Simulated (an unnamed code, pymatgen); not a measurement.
**Fe3CuP4: how the pattern answers vacancies on the P site 5**

Space group Pm (no. 6), a = 4.9948 Å, b = 3.2894 Å, c = 5.5854 Å, β = 90.63°.

| site | atom | x | y | z |
| --- | --- | --- | --- | --- |
| 1b | Cu | 0.5062 | 1/2 | 0.6907 |
| 1a | Fe | 0.9955 | 0 | 0.1992 |
| 1a | Fe | 0.5003 | 0 | 0.2978 |
| 1b | Fe | 0.9992 | 1/2 | 0.8044 |
| 1a | P | 0.8320 | 0 | 0.5755 |
| 1a | P | 0.2913 | 0 | 0.9280 |
| 1b | P | 0.1822 | 1/2 | 0.4112 |
| 1b | P | 0.7061 | 1/2 | 0.0998 |

The structure is made up (other elements in a known structure type) and was relaxed with DFT (PBEsol) in that symmetry; it need not be stable.

The pattern is calculated, not measured: kinematic powder X-ray diffraction, neutral independent atoms without anomalous dispersion, Lorentz-polarisation factor of an unpolarised beam without monochromator (pymatgen; isotropic B of 0.63 Å² (Cu), 0.65 Å² (Fe) and 0.68 Å² (P)).

Radiation: Cu Kα (mean) X-rays, λ = 1.54184 Å; lines of intensity 0.1 or more. Sites are counted in the order of the table. The series: vacancies on the P site 5. At x = 0.3 the mixed sites hold 0.7 P (multiplicity 1), and the other members scale with x.

Line positions don't change along the series; relative intensities do.

```csv
2θ (°),hkl,x = 0,0.02,0.3
15.87,001,0.2,0.2,0.5
17.76,100,0.2,0.1,0.2
23.77,1 0 -1,5.5,5.5,5.8
24.03,101,7.1,7.2,9.0
27.11,010,0.2,0.3,0.9
31.57,011,100.0,100.0,100.0
32.05,002,29.2,29.3,29.7
32.59,110,0.6,0.6,0.8
35.96,200,29.5,29.5,29.6
36.36,1 1 -1,28.1,27.7,22.5
36.54,111,14.9,14.7,12.3
36.70,1 0 -2,9.0,8.9,8.4
37.05,102,13.8,13.6,11.0
39.36,2 0 -1,0.4,0.3,0.1
39.70,201,2.4,2.4,2.6
42.46,012,0.4,0.4,0.5
```

Among lines that reach an intensity of 2 and stay in both lists, at x = 0.3 101 rises most in proportion (7.1 to 9.0) and 1 1 -1 falls most (28.1 to 22.5). Each list is scaled to its own strongest line, so a change of that line moves all others; ratios of lines are what counts.

**Question.** A further sample has I(101) = 8.01 and I(1 1 -1) = 25.20. What is x?

The ratio I(101)/I(1 1 -1) runs 0.252 at 0, 0.260 at 0.02, 0.402 at 0.3. The sample's 0.318 interpolates to 0.150 on a logarithmic scale of the ratio; the value used was 0.15.

The same ends with neutrons of λ = 1.594 Å (no thermal factor), 2θ from 10° to 50°, the lines of either list (24 at most); a dash means under 0.1:

| 2θ (°) | hkl | x = 0 | 0.3 |
| --- | --- | --- | --- |
| 16.41 | 001 | 3.1 | 5.4 |
| 18.36 | 100 | 3.6 | 2.4 |
| 24.59 | 1 0 -1 | 4.6 | 3.6 |
| 24.86 | 101 | 5.5 | 8.0 |
| 28.04 | 010 | 0.3 | - |
| 32.66 | 011 | 100.0 | 100.0 |
| 33.17 | 002 | 29.0 | 30.1 |
| 33.73 | 110 | 0.4 | 1.4 |
| 37.22 | 200 | 31.2 | 31.6 |
| 37.63 | 1 1 -1 | 32.6 | 24.9 |
| 37.82 | 111 | 39.1 | 33.2 |
| 37.99 | 1 0 -2 | 19.6 | 17.6 |
| 38.36 | 102 | 17.9 | 13.8 |
| 40.75 | 2 0 -1 | 1.0 | 0.5 |
| 41.10 | 201 | 3.4 | 3.3 |
| 43.97 | 012 | - | 0.1 |
| 47.24 | 210 | 19.7 | 15.8 |
| 47.88 | 1 1 -2 | 73.8 | 63.3 |
| 48.18 | 112 | 71.2 | 67.8 |

Measured cost of this study's runs, whether or not they are used above (Fe3CuP4), all on 4 threads of Intel Xeon Platinum 8488C (Sapphire Rapids), shared host:

| program | run | level | atoms | k-mesh | cutoff | runs | wall time |
| --- | --- | --- | --- | --- | --- | --- | --- |
| pymatgen | X-ray powder pattern | – | – | – | – | 4 | 1.5 to 2 s each |
| pymatgen | neutron powder pattern | – | – | – | – | 2 | 1.6 to 2 s each |
| unnamed code | cell relaxation | PBEsol, spin-polarised | 8 | 5×8×5 | 420 eV | 1 | 3 min |

[Logs are printed without paths, hosts, clocks, repeated set-up lines and the standing remarks that a program may print on its own settings, such as how far it seeks lower states.]

[A formula made up here can match a known compound.]
